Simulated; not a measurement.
# Gap series from Al(110) / 3.5 Å vacuum / Al(110)

Aim: how fast does the conductance fall with the vacuum gap, starting from Al(110) / 3.5 Å vacuum / Al(110)?

Calculated with an electronic-structure code; plane-wave DFT, LDA, PAW files; density and current solved under bias between two reservoirs (Landauer), atoms on ideal sites.

## Step 1: The structure

The cell holds 34 atoms: 34 Al. Cell: a = 2.862 Å, b = 4.048 Å, c = 63.298 Å, α = 90.0°, β = 90.0°, γ = 90.0°. It derives from Al. Regions: left lead, 17 atoms (17 Al); right lead, 17 atoms (17 Al). Vacuum lies along c.

## Step 2: The sweep at 3.5 Å

The density is solved on a 7×5 mesh with one point along the slab's normal, since vacuum closes the cell; the transmission takes a finer 14×10 mesh, because tunnelling weighs small parts of the zone. The current is taken at 300 K, and the energy step of 0.036 eV resolves that Fermi function; the density is filled with the wider smearing of 0.1 eV, which the coarser mesh needs. The outer part of each lead acts as a reservoir.

The input, input.yaml:

```yaml
crystal:
  lattice:
    - [2.862347037, 0.0, 0.0]
    - [0.0, 4.04797, 0.0]
    - [0.0, 0.0, 63.2975525926]
  atoms:
    - { symbol: Al, position: [0.0, 0.0, 0.1105887939] }
    - { symbol: Al, position: [0.5, 0.5, 0.1331990444] }
    - { symbol: Al, position: [0.0, 0.0, 0.1558092949] }
    - { symbol: Al, position: [0.5, 0.5, 0.1784195454] }
    - { symbol: Al, position: [0.0, 0.0, 0.2010297958] }
    - { symbol: Al, position: [0.5, 0.5, 0.2236400463] }
    - { symbol: Al, position: [0.0, 0.0, 0.2462502968] }
    - { symbol: Al, position: [0.5, 0.5, 0.2688605472] }
    - { symbol: Al, position: [0.0, 0.0, 0.2914707977] }
    - { symbol: Al, position: [0.5, 0.5, 0.3140810482] }
    - { symbol: Al, position: [0.0, 0.0, 0.3366912987] }
    - { symbol: Al, position: [0.5, 0.5, 0.3593015491] }
    - { symbol: Al, position: [0.0, 0.0, 0.3819117996] }
    - { symbol: Al, position: [0.5, 0.5, 0.4045220501] }
    - { symbol: Al, position: [0.0, 0.0, 0.4271323006] }
    - { symbol: Al, position: [0.5, 0.5, 0.449742551] }
    - { symbol: Al, position: [0.0, 0.0, 0.4723528015] }
    - { symbol: Al, position: [0.0, 0.0, 0.5276471985] }
    - { symbol: Al, position: [0.5, 0.5, 0.550257449] }
    - { symbol: Al, position: [0.0, 0.0, 0.5728676994] }
    - { symbol: Al, position: [0.5, 0.5, 0.5954779499] }
    - { symbol: Al, position: [0.0, 0.0, 0.6180882004] }
    - { symbol: Al, position: [0.5, 0.5, 0.6406984509] }
    - { symbol: Al, position: [0.0, 0.0, 0.6633087013] }
    - { symbol: Al, position: [0.5, 0.5, 0.6859189518] }
    - { symbol: Al, position: [0.0, 0.0, 0.7085292023] }
    - { symbol: Al, position: [0.5, 0.5, 0.7311394528] }
    - { symbol: Al, position: [0.0, 0.0, 0.7537497032] }
    - { symbol: Al, position: [0.5, 0.5, 0.7763599537] }
    - { symbol: Al, position: [0.0, 0.0, 0.7989702042] }
    - { symbol: Al, position: [0.5, 0.5, 0.8215804546] }
    - { symbol: Al, position: [0.0, 0.0, 0.8441907051] }
    - { symbol: Al, position: [0.5, 0.5, 0.8668009556] }
    - { symbol: Al, position: [0.0, 0.0, 0.8894112061] }
kpoints:
  mp_grid: { grid: [7, 5, 1] }
hamiltonian:
  xc: lda
scf:
  occupations: { method: fermi_dirac, width: 0.1 }
  max_iter: 80
output:
  current_voltage:
    leads: [[7, 9], [24, 26]]
    bias: [0.25, 0.5, 1.0]
    kmesh: [14, 10]
    de: 0.036
    electrode_ends: [16, 17]
  write_potential: true
  write_density: true
  volumetric_format: npy
  elf: true
```

The run is started by

```bash
dft run input.yaml --threads 8 --pin off --max-ram 14336MiB --backend cpu --events-out ev --progress --plain --runs-dir out
```

Numbers of over 12 decimals in the logs are rounded to 6 here.

What it wrote:

```text
Engine: dft, aarch64-unknown-linux-gnu
Pseudopotentials: kind: paw
Pseudopotential: Al, paw, valence charge 3, recommended cutoff 420 eV (normal), Al.paw
Functional definition: SPW92
  exchange = slater_x
  correlation = pw_c
Crystal: 34 atoms, lattice volume = 733.409 Å³
Basis set: ecut = 420 eV, 14363 PW (Γ)
Bands: 85, of which v1, the nominal top of the filled ones, is band 51 counted from 1 (50 counted from 0)
Symmetry: 8 space group operations
Space group: Pmmm (ITA 47), of the structure as read, at distance tolerance 9.0e-5 Å
k-points: 12 of 35
Non-local potential: Al, projectors of the file, l = 0: 2, l = 1: 2, l = 2: 1
PAW form: soft (Blöchl's): semilocal exchange-correlation on the pseudo side does not see the compensation charge
PAW frozen core: Al, regenerated for the run's functional, and the local potential with it (the file was generated under x = pbe(κ = 0.804, μ = 0.219515), c = pbe(β = 0.066725))
PAW one-centre angular grid: Al, 110 points (default); XC on 64 Gauss nodes
Initial density: superposition of atomic densities (neutral atoms: chi_scale 0, normalization atom), corrected by the library's trained network
Initial wavefunctions: pseudopotential atomic-orbital guess
Functional: x = slater, c = lda
SCF iter   1: F=—  HF=-17435.108831 eV  |F-HF|=—  |Δ(HF+E_count)|=         —  Δρ=3.24e-3  dr2=8.94e-1  ethr=1.77e-3  ⟨swp⟩=11.2  Hψ=6301  notcnv=0  defer=26
preconditioner: auto → LDOS  [metal: Δε(μ)=0.051 eV  Ē_g=6.653 eV  σ=0.100 eV  W_gap=0.13  n_scr=88 (ndim 8)  ℏωp=13.8 eV  f_vac=0.159  D(μ)=12.87/eV (n_scr^D=68)  β→1.0]
SCF iter   2: F=—  HF=-17435.070427 eV  |F-HF|=—  |Δ(HF+E_count)|=   3.84e-2  Δρ=5.77e-4  dr2=1.96e-2  ethr=8.77e-4  ⟨swp⟩=2.2  Hψ=1200  notcnv=0  defer=40
SCF iter   3: F=—  HF=-17435.072000 eV  |F-HF|=—  |Δ(HF+E_count)|=   1.57e-3  Δρ=1.35e-4  dr2=9.12e-4  ethr=1.92e-5  ⟨swp⟩=2.1  Hψ=1390  notcnv=0  defer=40
SCF iter   4: F=—  HF=-17435.072007 eV  |F-HF|=—  |Δ(HF+E_count)|=   7.13e-6  Δρ=2.81e-5  dr2=2.27e-5  ethr=8.94e-7  ⟨swp⟩=2.2  Hψ=1427  notcnv=0  defer=40
SCF iter   5: F=—  HF=-17435.072101 eV  |F-HF|=—  |Δ(HF+E_count)|=   9.38e-5  Δρ=7.91e-6  dr2=1.34e-6  ethr=2.22e-8  ⟨swp⟩=2.6  Hψ=1704  notcnv=0  defer=39
SCF iter   6: F=—  HF=-17435.072101 eV  |F-HF|=—  |Δ(HF+E_count)|=  2.07e-10  Δρ=2.83e-6  dr2=2.65e-7  ethr=9.80e-11  ⟨swp⟩=33.1  Hψ=5952  notcnv=0
SCF iter   7: F=-17435.072101 eV  HF=-17435.072101 eV  |F-HF|=1.83e-8  |Δ(HF+E_count)|=   2.04e-8  Δρ=8.46e-7  dr2=2.51e-8  ethr=9.80e-11  ⟨swp⟩=4.0  Hψ=1836  notcnv=0
SCF 1 converged in 7 iterations: F = -17435.072101 eV  dr2 = 2.51e-8
  greatest PAW one-centre occupation: 0.494 electrons in one spin orbital (limit 2), on the Al atom at site 33 (counted from 0), in its partial waves of l = 0
bias +0 V, iteration  1: dr2 1.35e-2 eV, mean Fermi level 4.9618 eV
bias +0 V, iteration  2: dr2 3.19e-4 eV, mean Fermi level 4.9611 eV
bias +0 V, iteration  3: dr2 1.46e-5 eV, mean Fermi level 4.9609 eV
bias +0 V, iteration  4: dr2 3.57e-7 eV, mean Fermi level 4.9608 eV
bias +0 V, iteration  5: dr2 2.66e-8 eV, mean Fermi level 4.9607 eV
bias +0.25 V, iteration  1: dr2 2.37e1 eV, mean Fermi level 4.9576 eV
bias +0.25 V, iteration  2: dr2 2.06e-1 eV, mean Fermi level 4.9620 eV
bias +0.25 V, iteration  3: dr2 1.52e-3 eV, mean Fermi level 4.9626 eV
bias +0.25 V, iteration  4: dr2 1.01e-5 eV, mean Fermi level 4.9626 eV
bias +0.25 V, iteration  5: dr2 5.96e-6 eV, mean Fermi level 4.9626 eV
bias +0.25 V, iteration  6: dr2 4.47e-7 eV, mean Fermi level 4.9626 eV
bias +0.25 V, iteration  7: dr2 5.21e-8 eV, mean Fermi level 4.9626 eV
bias +0.5 V, iteration  1: dr2 3.15e-2 eV, mean Fermi level 4.9650 eV
bias +0.5 V, iteration  2: dr2 7.12e-4 eV, mean Fermi level 4.9651 eV
bias +0.5 V, iteration  3: dr2 2.19e-5 eV, mean Fermi level 4.9650 eV
bias +0.5 V, iteration  4: dr2 9.83e-7 eV, mean Fermi level 4.9650 eV
bias +0.5 V, iteration  5: dr2 1.49e-7 eV, mean Fermi level 4.9650 eV
bias +0.5 V, iteration  6: dr2 1.06e-8 eV, mean Fermi level 4.9650 eV
bias +1 V, iteration  1: dr2 2.19e-1 eV, mean Fermi level 4.9703 eV
bias +1 V, iteration  2: dr2 2.18e-2 eV, mean Fermi level 4.9698 eV
bias +1 V, iteration  3: dr2 4.95e-4 eV, mean Fermi level 4.9694 eV
bias +1 V, iteration  4: dr2 1.48e-5 eV, mean Fermi level 4.9693 eV
bias +1 V, iteration  5: dr2 1.56e-6 eV, mean Fermi level 4.9694 eV
bias +1 V, iteration  6: dr2 3.05e-7 eV, mean Fermi level 4.9694 eV
bias +1 V, iteration  7: dr2 7.87e-9 eV, mean Fermi level 4.9694 eV
transmission: 140 of 1392 steps passed
transmission: 285 of 1392 steps passed
[...]
transmission: 1392 of 1392 steps passed
WARN: The output density's exchange-correlation potential varies sharply where the density is thin. Do not read a vacuum level from v_tot or v_xc, or from such a field of the output density. On a cell that repeats whose density bears no net charge and no dipole along the vacuum's axis use v_es (v_loc + v_h of the components); under efield.dipole_correction with no amplitude use v_es + v_field, which holds any externa [...]
SCF converged after 7 iterations
Free energy (F): -17435.072101 eV
Harris-Foulkes:  -17435.072101 eV  (|F-HF|=1.83e-8)
Internal energy: -17434.638568 eV  (E = F + TS)
E sigma→0 (E₀):  -17434.855334 eV
Entropy (-TS):   -0.433533 eV (-12.751 meV/atom)
Fermi energy:    4.960733 eV
--- Per-component energies (eV) ---
  E_band       = 69.839628
  E_kinetic    = 759.284236
  E_local      = -28720.071054  (includes V_loc(G=0)·N_el)
  E_nonlocal   = 373.671264
  E_hartree    = 14387.203190
  E_xc         = -1327.471017
  E_vxc        = -983.247238  (∫ρ·V_xc dr)
  E_paw        = -15069.032337  (= ΣΔE_a)
  E_vpaw       = -134.217616  (= ΣTr[D̂ρ^β])
  E_aug_tail   = -0.000135  (compensation charges beyond the density's cutoff)
  E_ewald      = 12159.882923
  E_core_change = 1.894362  (= ΣΔE_core)
  E_smearing   = -0.433533  (= −TS)
  E_closure    = -0.000000  (closes the sum)
  Σ components = -17435.072101   (vs F -17435.072101, Δ=0.00e0)
--- Band table (eV; the first three rows and the last of 12) ---
  k-point 0: bands = [... 47 lower, 4.3372, 4.7090, 4.7181, 4.7296, 4.8183, 5.0509, 5.4666, 5.4756, ... 30 higher]
  k-point 1: bands = [... 47 lower, 5.1564, 5.2326, 5.7142, 6.1319, 6.2891, 6.4758, 6.5673, 6.5676, ... 30 higher]
  k-point 2: bands = [... 47 lower, 4.4662, 4.5517, 4.8595, 5.3917, 5.7242, 5.7344, 6.1087, 6.5941, ... 30 higher]
  k-point 11: bands = [... 47 lower, 3.0977, 3.2537, 3.2597, 3.5390, 3.6214, 3.6216, 3.6537, 3.6549, ... 30 higher]
--- Current–voltage curve ---
  leads      : [7, 9] from 7.00 to 29.90 and [24, 26] from 33.40 to 56.30 Å, reservoirs outside 21.57 and 41.73
  electrodes : end at 29.90 and 33.40 Å
  density    : 152 bands, filled at a thermal energy of 1.000e-1 eV; current at 300 K
  bias (V)   current (A)   every other point   every other energy   edges, levels   drop (V)   electrons moved   misfit (meV)   iterations
        +0      0.0000e0            0.0000e0             0.0000e0        0.0000e0     +0.000            0.00e0           27.3   5
     +0.25     1.3828e-5           1.3469e-5            1.3846e-5       7.3061e-9     +0.175           3.16e-3           32.4   7
      +0.5     2.6077e-5           2.4881e-5            2.6068e-5       4.4056e-8     +0.361           7.50e-3           36.5   6
        +1     4.9163e-5           4.8769e-5            4.9142e-5       1.1164e-8     +0.750           1.84e-2           40.0   7
  At 0 V the conductance is 5.8837e-5 S, 5.0780e14 S/m².
```

The job ended after 6.9 min (8 threads of Arm Neoverse V1, shared host; peak memory 5.7 GiB).

Numbers from this step:

```yaml
free_energy: -17435.0721 eV
energy_at_zero_smearing: -17434.8553 eV
fermi_energy: 4.961 eV
conductance_at_0_v: 5.08e14 S/m²
conductance_at_0_v_per_cell: 0.7594 G₀
current_at_0p25_v: 1.38e-5 A
voltage_drop_at_0p25_v: 0.1748 V
current_at_0p5_v: 2.61e-5 A
voltage_drop_at_0p5_v: 0.3613 V
current_at_1_v: 4.92e-5 A
voltage_drop_at_1_v: 0.7498 V
cell_area: 11.59 Å²
i_v_at_the_lowest_positive_bias_per_cell: 0.7139 G₀
```

Cell area 11.587 Å². The current through one cell, I by bias:

```tsv
bias (V)	current through one cell, I (μA)
0.000	0
0.250	13.8
0.500	26.1
1.000	49.2
```

Curves for up to five of the biases; the window between the two Fermi levels is ±V/2. Transmission per spin, zone mean against energy, zero at the mean Fermi level; read off at these points:

```tsv
energy (eV)	0 V	0.25 V	0.5 V	1 V
-0.792	-	-	-	0.560
-0.720	-	-	-	0.564
-0.648	-	-	-	0.573
-0.540	-	-	0.613	0.635
-0.468	-	-	0.611	0.621
-0.396	-	0.651	0.624	0.610
-0.324	-	0.673	0.637	0.629
-0.252	0.691	0.702	0.659	0.645
-0.144	0.701	0.672	0.672	0.608
-0.072	0.727	0.707	0.689	0.585
0.000	0.770	0.711	0.674	0.615
0.072	0.798	0.726	0.665	0.607
0.144	0.830	0.763	0.661	0.611
0.252	0.780	0.760	0.717	0.622
0.324	-	0.768	0.771	0.653
0.396	-	0.766	0.711	0.704
0.468	-	-	0.689	0.715
0.540	-	-	0.733	0.743
0.648	-	-	-	0.714
0.720	-	-	-	0.747
0.792	-	-	-	0.775
```

The open channels of the leads at 0 V, zone mean by energy, zero at the Fermi level:

```tsv
energy (eV)	channels left	channels right
-0.288	2.11	2.11
-0.252	2.12	2.12
-0.216	2.15	2.15
-0.180	2.18	2.18
-0.144	2.12	2.12
-0.108	2.14	2.14
-0.072	2.16	2.16
-0.036	2.16	2.16
0.000	2.34	2.34
0.036	2.34	2.34
0.072	2.34	2.34
0.108	2.36	2.36
0.144	2.36	2.36
0.180	2.38	2.38
0.216	2.29	2.29
0.252	2.36	2.36
0.288	2.25	2.25
```

Table of Hartree potential energy less that at 0 V, planar mean by z:

```tsv
z (Å)	0.25 V (eV)	0.5 V (eV)	1 V (eV)
0	-0.00572	-0.00973	-0.00795
2	0.0406	0.0828	0.177
4	0.0865	0.174	0.360
6	0.121	0.242	0.488
8	0.123	0.246	0.495
10	0.119	0.240	0.483
12	0.114	0.230	0.466
14	0.111	0.223	0.450
16	0.101	0.205	0.418
18	0.0971	0.197	0.401
20	0.0902	0.184	0.380
22	0.0941	0.195	0.402
24	0.0869	0.179	0.367
26	0.0793	0.167	0.350
28	0.0706	0.151	0.313
30	0.0655	0.137	0.285
32	-0.0264	-0.0718	-0.165
34	-0.0682	-0.148	-0.331
36	-0.0701	-0.151	-0.334
38	-0.0805	-0.166	-0.353
40	-0.0787	-0.165	-0.353
42	-0.0920	-0.188	-0.387
44	-0.0895	-0.182	-0.373
46	-0.0953	-0.193	-0.393
48	-0.102	-0.206	-0.416
50	-0.112	-0.224	-0.449
52	-0.115	-0.229	-0.459
54	-0.117	-0.234	-0.469
56	-0.117	-0.234	-0.471
58	-0.120	-0.238	-0.470
60	-0.0817	-0.162	-0.314
62	-0.0358	-0.0698	-0.129
```

ELF in the ca plane at fractional y = 0.000, with atoms of Al within 0.2 Å of it. It is the smooth field of the valence electrons, not physical close to the nuclei.

Ten even steps from '0' (0.00) to '9' (0.87), each cell a mean:
```
04666301146663011566620116665212499863100000
35555532455555324555553245545435899752100000
65334566653345666433466654334579998631000000
64323467642235676422356653223579987521000000
64323567643235676432456654323579987531000000
55444555554445555544565555444567998742000000
15666410156564102566641026655312699863100000
04777312147662120577621215765134399863100000
```
Columns run along c (16.0 Å, from fractional 0.72 to 0.97 of the cell), rows up along a (2.9 Å). Atoms in or near the plane, at fractional coordinates: Al at (0.75, 0.00), Al at (0.80, 0.00), Al at (0.84, 0.00), Al at (0.89, 0.00).

Valence density in the ca plane at fractional y = 0.000, with atoms of Al within 0.2 Å of it. It is the smooth field of the valence electrons, not physical close to the nuclei.

Ten even steps from '0' (0.00 e/Å³) to '9' (0.22 e/Å³), each cell a mean:
```
48989843589897435888973359989643574100000000
78778877887788778877887788778877863100000000
97656899976568998765689987656899853100000000
86555789865557898655678876555799742100000000
87555789875567998655679986556899852100000000
88767888887678888866788888667899863100000000
68888854688888546888985479888755774100000000
38999733489996334899963359999533574200000000
```
Columns run along c (16.0 Å, from fractional 0.72 to 0.97 of the cell), rows up along a (2.9 Å). Atoms in or near the plane, at fractional coordinates: Al at (0.75, 0.00), Al at (0.80, 0.00), Al at (0.84, 0.00), Al at (0.89, 0.00).

Electrostatic potential energy in the ca plane at fractional y = 0.000, with atoms of Al within 0.2 Å of it. With pseudopotentials it is smooth inside the atoms' cores, unlike the true potential.

Ten even steps from '0' (-13 eV) to '9' (9 eV), each cell a mean:
```
11575024116740240267403402773033037999999999
03787300047862000478620015786100158999999999
57888754578886445788864457888644689999999999
78898877789988777899887778998877889999999999
67898766688987667889876678898766789999999999
25787521258874213688741136887411378999999999
02676101026751010377501103774011047999999999
30575036206740461167305512673055027899999999
```
Columns run along c (16.0 Å, from fractional 0.72 to 0.97 of the cell; values clipped at the 3rd and 97th percentile), rows up along a (2.9 Å). Atoms in or near the plane, at fractional coordinates: Al at (0.75, 0.00), Al at (0.80, 0.00), Al at (0.84, 0.00), Al at (0.89, 0.00).

I/V at 0.25 V is 0.7139 G0 per cell.

By hand: at 1 V the transmission averages 0.632 per spin between −V/2 and V/2, so I ≈ G0 T V = 7.748×10⁻⁵ S × 0.632 × 1 V = 4.9e-5 A, against 4.9e-5 A from the program's sum.

## Step 3: The sweep at 4.5 Å, gap 4.5 A, plane to plane

The electrodes are moved to 4.5 Å; the physical settings stay.

The cell differs from the one that the last finished run ended in (c 63.298 → 64.298 Å).

The input, input.yaml:

```yaml
crystal:
  lattice:
    - [2.862347037, 0.0, 0.0]
    - [0.0, 4.04797, 0.0]
    - [0.0, 0.0, 64.2975525926]
  atoms:
    - { symbol: Al, position: [0.0, 0.0, 0.1088688405] }
    - { symbol: Al, position: [0.5, 0.5, 0.1311274408] }
    - { symbol: Al, position: [0.0, 0.0, 0.153386041] }
    - { symbol: Al, position: [0.5, 0.5, 0.1756446412] }
    - { symbol: Al, position: [0.0, 0.0, 0.1979032414] }
    - { symbol: Al, position: [0.5, 0.5, 0.2201618417] }
    - { symbol: Al, position: [0.0, 0.0, 0.2424204419] }
    - { symbol: Al, position: [0.5, 0.5, 0.2646790421] }
    - { symbol: Al, position: [0.0, 0.0, 0.2869376423] }
    - { symbol: Al, position: [0.5, 0.5, 0.3091962425] }
    - { symbol: Al, position: [0.0, 0.0, 0.3314548428] }
    - { symbol: Al, position: [0.5, 0.5, 0.353713443] }
    - { symbol: Al, position: [0.0, 0.0, 0.3759720432] }
    - { symbol: Al, position: [0.5, 0.5, 0.3982306434] }
    - { symbol: Al, position: [0.0, 0.0, 0.4204892437] }
    - { symbol: Al, position: [0.5, 0.5, 0.4427478439] }
    - { symbol: Al, position: [0.0, 0.0, 0.4650064441] }
    - { symbol: Al, position: [0.0, 0.0, 0.5349935559] }
    - { symbol: Al, position: [0.5, 0.5, 0.5572521561] }
    - { symbol: Al, position: [0.0, 0.0, 0.5795107563] }
    - { symbol: Al, position: [0.5, 0.5, 0.6017693566] }
    - { symbol: Al, position: [0.0, 0.0, 0.6240279568] }
    - { symbol: Al, position: [0.5, 0.5, 0.646286557] }
    - { symbol: Al, position: [0.0, 0.0, 0.6685451572] }
    - { symbol: Al, position: [0.5, 0.5, 0.6908037575] }
    - { symbol: Al, position: [0.0, 0.0, 0.7130623577] }
    - { symbol: Al, position: [0.5, 0.5, 0.7353209579] }
    - { symbol: Al, position: [0.0, 0.0, 0.7575795581] }
    - { symbol: Al, position: [0.5, 0.5, 0.7798381583] }
    - { symbol: Al, position: [0.0, 0.0, 0.8020967586] }
    - { symbol: Al, position: [0.5, 0.5, 0.8243553588] }
    - { symbol: Al, position: [0.0, 0.0, 0.846613959] }
    - { symbol: Al, position: [0.5, 0.5, 0.8688725592] }
    - { symbol: Al, position: [0.0, 0.0, 0.8911311595] }
kpoints:
  mp_grid: { grid: [7, 5, 1] }
hamiltonian:
  xc: lda
scf:
  occupations: { method: fermi_dirac, width: 0.1 }
  max_iter: 80
output:
  current_voltage:
    leads: [[7, 9], [24, 26]]
    bias: [0.25, 0.5, 1.0]
    kmesh: [14, 10]
    de: 0.036
    electrode_ends: [16, 17]
  write_potential: true
  write_density: true
  volumetric_format: npy
```

What it wrote:

```text
[...]
Crystal: 34 atoms, lattice volume = 744.996 Å³
Basis set: ecut = 420 eV, 14619 PW (Γ)
Bands: 85, of which v1, the nominal top of the filled ones, is band 51 counted from 1 (50 counted from 0)
Symmetry: 8 space group operations
[...]
k-points: 12 of 35
[...]
k-point 2: bands = [... 47 lower, 4.2605, 4.4891, 4.6156, 5.3088, 5.4943, 5.6716, 5.8393, 6.4831, ... 30 higher]
  k-point 11: bands = [... 47 lower, 2.9557, 3.1210, 3.1222, 3.4558, 3.4765, 3.4950, 3.5044, 3.5335, ... 30 higher]
--- Current–voltage curve ---
[...]
electrodes : end at 29.90 and 34.40 Å
  density    : 153 bands, filled at a thermal energy of 1.000e-1 eV; current at 300 K
[...]
At 0 V the conductance is 2.2943e-5 S, 1.9802e14 S/m².
[key lines of the parts left out:]
SCF converged after 7 iterations
Free energy (F): -17434.726927 eV
Fermi energy:    4.830601 eV
```

Run time: 6.9 min. Hardware: 8 threads; peak memory 5.6 GiB.

This step gave:

* free energy: -17434.7269 eV
* energy at zero smearing: -17434.5084 eV
* Fermi energy: 4.831 eV
* conductance at 0 V: 1.98e14 S/m²
* conductance at 0 V per cell: 0.2961 G₀
* current at 0.25 V: 4.88e-6 A
* voltage drop at 0.25 V: 0.2223 V
* current at 0.5 V: 8.62e-6 A
* voltage drop at 0.5 V: 0.4562 V
* current at 1 V: 1.61e-5 A
* voltage drop at 1 V: 0.9255 V
* I/V at the lowest positive bias, per cell: 0.2520 G₀

Cell area 11.587 Å². Table of current through one cell, I by bias:

```tsv
bias (V)	current through one cell, I (μA)
0.000	0
0.250	4.88
0.500	8.62
1.000	16.1
```

I/V at 0.25 V is 0.2520 G0 per cell, against 0.7139 at 3.5 Å.

[end of part 1 of 2]

[Logs are printed without paths, hosts, clocks, repeated set-up lines and the standing remarks that a program may print on its own settings, such as how far it seeks lower states.]

[Hosts, paths, dates, database ids (printed as entryN), source tags and the programs' standing remarks are cut or masked in the printed files.]
